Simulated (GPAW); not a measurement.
# STM contrast on In2Te2 monolayer, part 2 of 2

Aim: Tersoff-Hamann images of In2Te2 monolayer at several biases.

GPAW 26.7.0; GPAW, PAW setups; layer in a repeated cell with vacuum, relaxation of atoms and in-plane cell (the session's first sound run).

So far. Step 2 (Relaxing the atoms): The relaxation lowered the energy of the cell by 0.0882 eV (energies extrapolated to zero smearing; the optimiser's log prints free energies). The largest force left on a free atom is 0.017 eV/Å.

**3. Plane waves, PBE**

The work function is the vacuum plateau of the electrostatic potential less the Fermi level; a dipole layer lets the two faces have plateaus of their own.

This step: GPAW, PAW setups; slab in vacuum (GPAW 26.7.0).

The cell differs from the one that the last finished run ended in (c 21.299 → 21.585 Å).

Contents of run.py:

```python
import json
import numpy as np
from ase import Atoms
from ase.dft.stm import STM
from gpaw import GPAW, PW

slab = Atoms(
    ['Te', 'In', 'In', 'Te'],
    positions=[
        [-0.00000, 2.52067, 8.00000],
        [-0.00000, 0.00000, 9.38422],
        [0.00000, 0.00000, 12.20074],
        [0.00000, 2.52067, 13.58494]],
    cell=[[4.36592, -0.0, 0.0], [-2.18296, 3.781, 0.0], [0.0, 0.0, 21.5849]],
    pbc=[True, True, False])

slab.calc = GPAW(mode=PW(400), xc='PBE', kpts={'size': (9, 9, 1), 'gamma': True},
                 occupations={'name': 'fermi-dirac', 'width': 0.05}, nbands='160%',
                 convergence={'density': 1e-05}, maxiter=200,
                 poissonsolver={'dipolelayer': 'xy'},
                 symmetry={'tolerance': 1e-3}, txt='slab.txt')
result = {}
energy = slab.get_potential_energy()
fermi = slab.calc.get_fermi_level()
v = slab.calc.get_electrostatic_potential().mean((0, 1)) - fermi
n = slab.calc.get_pseudo_density().mean((0, 1))
L = slab.cell[2, 2]
z = np.arange(len(v)) * L / len(v)
low, high = slab.positions[:, 2].min(), slab.positions[:, 2].max()
below, above = np.interp([low - 5.8, high + 5.8], z, v)
slopes = [np.interp(x, z, np.gradient(v, z)) for x in (low - 5.8, high + 5.8)]
eps = np.array([[slab.calc.get_eigenvalues(k, s) for k in range(len(slab.calc.get_ibz_k_points()))]
                for s in range(slab.calc.get_number_of_spins())]) - fermi
top, bottom = eps[eps < 0].max(), eps[eps > 0].min()
dipole = slab.get_dipole_moment()[2]
print(f'energy {energy:.4f} eV, Fermi level {fermi:.4f} eV, dipole {dipole:.5f} e A')
print(f'potential 5.8 A off the faces, from the Fermi level: lower {below:.4f} eV, upper {above:.4f} eV')
print(f'slope of the potential there: lower {slopes[0]:.5f}, upper {slopes[1]:.5f} eV/A')
print(f'nearest levels on the mesh: {top:.4f} and {bottom:.4f} eV')
print('magnetic moment', round(slab.get_magnetic_moment(), 3))
result.update(energy=energy, fermi=fermi, dipole=dipole, below=below, above=above, slopes=slopes, edges=[top, bottom],
              z=z.tolist(), v=v.tolist(), n=n.tolist(), positions=slab.positions.tolist(),
              forces=slab.get_forces(apply_constraint=False).tolist(), moments=slab.get_magnetic_moments().tolist())

# Images need the states of the whole zone, up to time reversal
slab.calc = slab.calc.fixed_density(symmetry={'point_group': False}, txt='states.txt', nbands='250%',
                                    convergence={'bands': 'CBM+1.3'})
stm = STM(slab)
result['stm'] = []
for bias in [-1.0, 1.0]:
    height = high + 4.0
    current = stm.get_averaged_current(bias, height)
    x, y, h = stm.scan(bias, current)
    i, f = divmod(height / L * stm.ldos.shape[2], 1)
    I = abs((1 - f) * stm.ldos[:, :, int(i)] + f * stm.ldos[:, :, int(i) + 1])
    print(f'bias {bias} V: mean current at 4.0 A {current:.4e}, corrugation {np.ptp(h):.4f} A')
    result['stm'].append(dict(bias=bias, current=current, h=(h - high).tolist(), I=I.tolist()))
json.dump(result, open('result.json', 'w'))
```

Launch:

```sh
OMP_NUM_THREADS=1 OPENBLAS_NUM_THREADS=1 python run.py
```

What it wrote:

```text
energy -13.0526 eV, Fermi level -0.9736 eV, dipole 0.00009 e A
potential 5.8 A off the faces, from the Fermi level: lower 4.6814 eV, upper 4.6732 eV
slope of the potential there: lower 0.00001, upper -0.00001 eV/A
nearest levels on the mesh: -0.7442 and 0.6346 eV
magnetic moment 0.0
bias -1.0 V: mean current at 4.0 A 4.7843e-06, corrugation 0.3321 A
bias 1.0 V: mean current at 4.0 A 1.3995e-06, corrugation 0.3407 A
```

Run time: 4.3 min. Hardware: 1 thread of Arm Neoverse V1, shared host; peak memory 0.56 GiB.

This step gave:

* dipole along the normal: 9.21e-5 e·Å
* levels nearest the Fermi level on the mesh: -0.7442, 0.6346 eV from the Fermi level
* upper work function: 4.673 eV
* lower work function: 4.681 eV
* corrugation -1: 0.3321 Å
* corrugation 1: 0.3407 Å
* upper ionisation energy: 5.417 eV

Electrostatic potential energy of an electron (without an applied field's), less the Fermi level, planar mean against z:

z (Å), electrostatic potential energy of an electron (without an applied field's), less the Fermi level, planar mean (eV) and a bar from the least value:
```
      0.0        4.7 ##############################
      0.5        4.7 ##############################
      1.0        4.7 ##############################
      1.5        4.7 ##############################
      2.0        4.7 ##############################
      2.5        4.7 ##############################
      3.0        4.7 ##############################
      3.5        4.7 ##############################
      4.0        4.7 ##############################
      4.5        4.7 ##############################
      5.0        4.7 ##############################
      5.5        4.6 ##############################
      6.0        4.5 ##############################
      6.5        4.0 #############################
      7.0        1.9 #########################
      7.5       -4.8 ##############
      8.0      -12.9 
      8.5       -7.7 #########
      9.0       -7.8 #########
      9.5       -9.9 #####
     10.0       -2.2 ##################
     10.5        1.9 #########################
     11.0        2.2 ##########################
     11.5       -1.1 ####################
     12.0       -8.9 #######
     12.5       -8.7 #######
     13.0       -6.9 ##########
     13.5      -12.9 
     14.0       -6.5 ###########
     14.5        1.2 ########################
     15.0        3.8 ############################
     15.5        4.4 ##############################
     16.0        4.6 ##############################
     16.5        4.7 ##############################
     17.0        4.7 ##############################
     17.5        4.7 ##############################
     18.0        4.7 ##############################
     18.5        4.7 ##############################
     19.0        4.7 ##############################
     19.5        4.7 ##############################
     20.0        4.7 ##############################
     20.5        4.7 ##############################
     21.0        4.7 ##############################
```

The pseudo valence density, planar mean oscillates, so the rows of the table below give means over windows of 1.73 Å about each position, cut where the curve ends. Its maxima inside the range that stand out by 2 % of the span (Å: e/Å³): 7.6: 0.202, 9.3: 0.818, 12.3: 0.818, 14.0: 0.201. Its minima: 8.0: 0.0899, 10.8: 0.0659, 13.6: 0.0899.

The pseudo valence density, planar mean by z; means over each step:

z (Å), pseudo valence density, planar mean (e/Å³) and a bar:
```
     2.59      0.000 
     4.32      0.000 
     6.05      0.019 #
     7.78      0.176 ############
     9.51      0.452 ##############################
    11.24      0.211 ##############
    12.97      0.378 #########################
    14.70      0.093 ######
    16.43      0.002 
    18.16      0.000
```

Tip height over the top atom over a1 and a2. Sample bias -1 V, constant current at the mean current 4.0 Å over the top atom.

Ten even steps from '_' (3.85 Å) to '@' (4.18 Å):
```
______..::====++**********++====::..______
____..--==++****########****++==--..______
__..--==++**##############**++==--..______
..::==++**####%%%%%%%%####**++==::..______
::==++**####%%@@@@@@%%####**++==::..____..
--==**####%%@@@@@@@@%%####**==--::......::
==++**##%%@@@@@@@@@@%%##**++==--::....::--
==**####%%@@@@@@@@%%####**==--::......::--
++**####%%@@@@@@%%####**++==--........--==
++**####%%%%%%%%####**++==--::..__..::--==
++**##############**++==--::..____..::--==
++****########****++==--::..______..::--==
==++**********++====--::..________..::--==
====++++++++====----::..__________..::----
--==========----::....____________....::--
::::----::::::::....______________....::::
..........................................
____________........::::::::::........____
____________..::::------------::::..______
__________..::----==========----::..______
________..::--====++++++++====--::..______
```
Columns: a1 from 0 to 0.952; rows upwards: a2 from 0 to 0.952.

Local density of states summed over the bias window over a1 and a2. Sample bias -1 V, constant height 4.0 Å over the top atom.

Ten even steps from '_' (3.55 × 1e-6 arbitrary) to '@' (7.56 × 1e-6 arbitrary):
```
______....::--====++++++====--::....______
____....::--==++********++==--::....______
__....::==++****######****++==::....______
....::==++**##%%%%%%%%##**++==::....______
..::--++**##%%@@@@@@%%##**++--::..________
::--==**##%%@@@@@@@@%%##**==--::..______..
::==++**%%@@@@@@@@@@%%**++==::::..____..::
--==**##%%@@@@@@@@%%##**==--::....__....::
--++**##%%@@@@@@%%##**++--::....____....::
==++**##%%%%%%%%##**++==::::..______..::::
==++****######****++==::::..________..::::
--==++********++==--::::..__________..::::
--====++++++====--::::..____________..::::
::----====----::::....______________....::
::::::::::::::::....________________....::
..................__________________......
..........________________________________
________________..................________
______________......::::::::......________
____________..::::::::::::::::::..________
________....::::----====----::::....______
```
Columns: a1 from 0 to 0.952; rows upwards: a2 from 0 to 0.952.

Tip height over the top atom over a1 and a2. Sample bias 1 V, constant current at the mean current 4.0 Å over the top atom.

Ten even steps from '_' (3.77 Å) to '@' (4.11 Å):
```
____..::--==****##########****==--::..____
....::--==++****########****++==--::....__
::::--====++****######****++====--::::....
----====++******####******++====----::::::
====++++******************++++======----==
++****************************++++++++++++
******************************************
##########********########################
##########******##########%%%%%%%%%%%%%%%%
%%######********######%%%%%%%%%%%%%%%%%%%%
%%####**********####%%%%%%@@@@@@@@@@@@%%%%
####************####%%%%@@@@@@@@@@@@@@%%%%
##****++++++****##%%%%@@@@@@@@@@@@@@@@%%%%
****++====++****##%%%%@@@@@@@@@@@@@@%%%%##
++==========++**##%%%%@@@@@@@@@@@@%%%%##**
==--------==++**##%%%%@@@@@@@@@@%%%%##**++
--::::::--==++**##%%%%@@@@@@@@%%%%##**++==
::....::::--++**##%%%%@@@@@@%%%%##**++--::
..__....::--++**##%%%%%%%%%%%%##**++--::..
______..::==++**##%%%%%%%%%%##**++==::..__
____..::--==++**####%%%%####**++==--::..__
```
Columns: a1 from 0 to 0.952; rows upwards: a2 from 0 to 0.952.

Local density of states summed over the bias window over a1 and a2. Sample bias 1 V, constant height 4.0 Å over the top atom.

Ten even steps from '0' (0.91 × 1e-6 arbitrary) to '9' (1.84 × 1e-6 arbitrary):
```
000123456666654321000
001234455665544321000
112334555655543321111
223344555555443322111
334445555555444333223
444555555555544444344
555555555555555555555
665555555555666666666
666655555666677777777
766555555667778888877
765555555677888888887
665544556678899999887
654444456778999999877
544334456788999998876
433333456788999988765
322223456788999887654
211123456788998876543
100112356788888765321
000112456778877654211
000113456777776543110
000123456677665432100
```
Columns: a1 from 0 to 0.952; rows upwards: a2 from 0 to 0.952.

The layer is gapped, so the Fermi level lies somewhere inside the gap, set by smearing and numerics, and these work functions are no property of the material; the band edges below the vacuum level are. The potential is flat to 6.1e-6 eV/Å where it is read, so the vacuum is wide enough.

**4. A changed run**

One more run, with changed settings.

run.py, as its differences from that of step 3:

```diff
@@ -3,3 +3,2 @@
 from ase import Atoms
-from ase.dft.stm import STM
 from gpaw import GPAW, PW
@@ -14,3 +13,3 @@
     cell=[[4.36592, -0.0, 0.0], [-2.18296, 3.781, 0.0], [0.0, 0.0, 21.5849]],
-    pbc=[True, True, False])
+    pbc=[True, True, True])
 
@@ -18,3 +17,3 @@
                  occupations={'name': 'fermi-dirac', 'width': 0.05}, nbands='160%',
-                 convergence={'density': 1e-05}, maxiter=200,
+                 convergence={'density': 1e-05}, maxiter=75,
                  poissonsolver={'dipolelayer': 'xy'},
@@ -43,16 +42,2 @@
               forces=slab.get_forces(apply_constraint=False).tolist(), moments=slab.get_magnetic_moments().tolist())
-
-# Images need the states of the whole zone, up to time reversal
-slab.calc = slab.calc.fixed_density(symmetry={'point_group': False}, txt='states.txt', nbands='250%',
-                                    convergence={'bands': 'CBM+1.3'})
-stm = STM(slab)
-result['stm'] = []
-for bias in [-1.0, 1.0]:
-    height = high + 4.0
-    current = stm.get_averaged_current(bias, height)
-    x, y, h = stm.scan(bias, current)
-    i, f = divmod(height / L * stm.ldos.shape[2], 1)
-    I = abs((1 - f) * stm.ldos[:, :, int(i)] + f * stm.ldos[:, :, int(i) + 1])
-    print(f'bias {bias} V: mean current at 4.0 A {current:.4e}, corrugation {np.ptp(h):.4f} A')
-    result['stm'].append(dict(bias=bias, current=current, h=(h - high).tolist(), I=I.tolist()))
 json.dump(result, open('result.json', 'w'))
```

What it wrote:

```text
AssertionError
```

Run time: 1.3 s. Hardware: 1 thread; peak memory 0.14 GiB.

The input was rejected at the start.

The fault put into the input: a dipole layer in a cell that repeats along the normal (pbc_z = true).

**5. Summary of results**

```yaml
work_function_upper_and_lower_face_fermi_level_placed_in_the_gap_by_the_smearing: 4.673 and 4.681 eV
ionisation_energy_from_the_upper_face_highest_filled_level_on_the_mesh: 5.42 eV
electron_affinity_from_the_upper_face_lowest_empty_kohn_sham_level_on_the_mesh: 4.04 eV
dipole_along_the_normal: 9.2e-5 e Å, near the numerical noise
corrugation_at_minus_1_v: 0.332 Å
corrugation_at_1_v: 0.341 Å
```

In words: The tip height varies by 0.33 to 0.34 Å over the cell, much the same at every bias tried. Negative sample bias images filled states, positive bias empty ones. The levels nearest the Fermi level on the mesh lie 1.38 eV apart, so the slab is gapped there: the smearing puts the Fermi level inside the gap, and from either face the ionisation energy is the work function plus 0.74 eV. Both are Kohn-Sham levels on the mesh, and semilocal gaps are too small, so the affinity tends to come out too large and the ionisation energy too small. The images are of Tersoff-Hamann type: an s-wave tip, no tip-sample forces, heights closer than in a microscope. With elements this heavy, spin-orbit coupling can move band edges by tenths of an eV. Biases count from a Fermi level whose place in the gap is arbitrary, so only their reach past the band edges has a meaning. The layer's cell and atoms come from the relaxation; spin-orbit coupling and temperature are left out.

[Logs are printed without paths, hosts, clocks, repeated set-up lines and the standing remarks that a program may print on its own settings, such as how far it seeks lower states.]

[Hosts, paths, dates, database ids (printed as entryN), source tags and the programs' standing remarks are cut or masked in the printed files.]
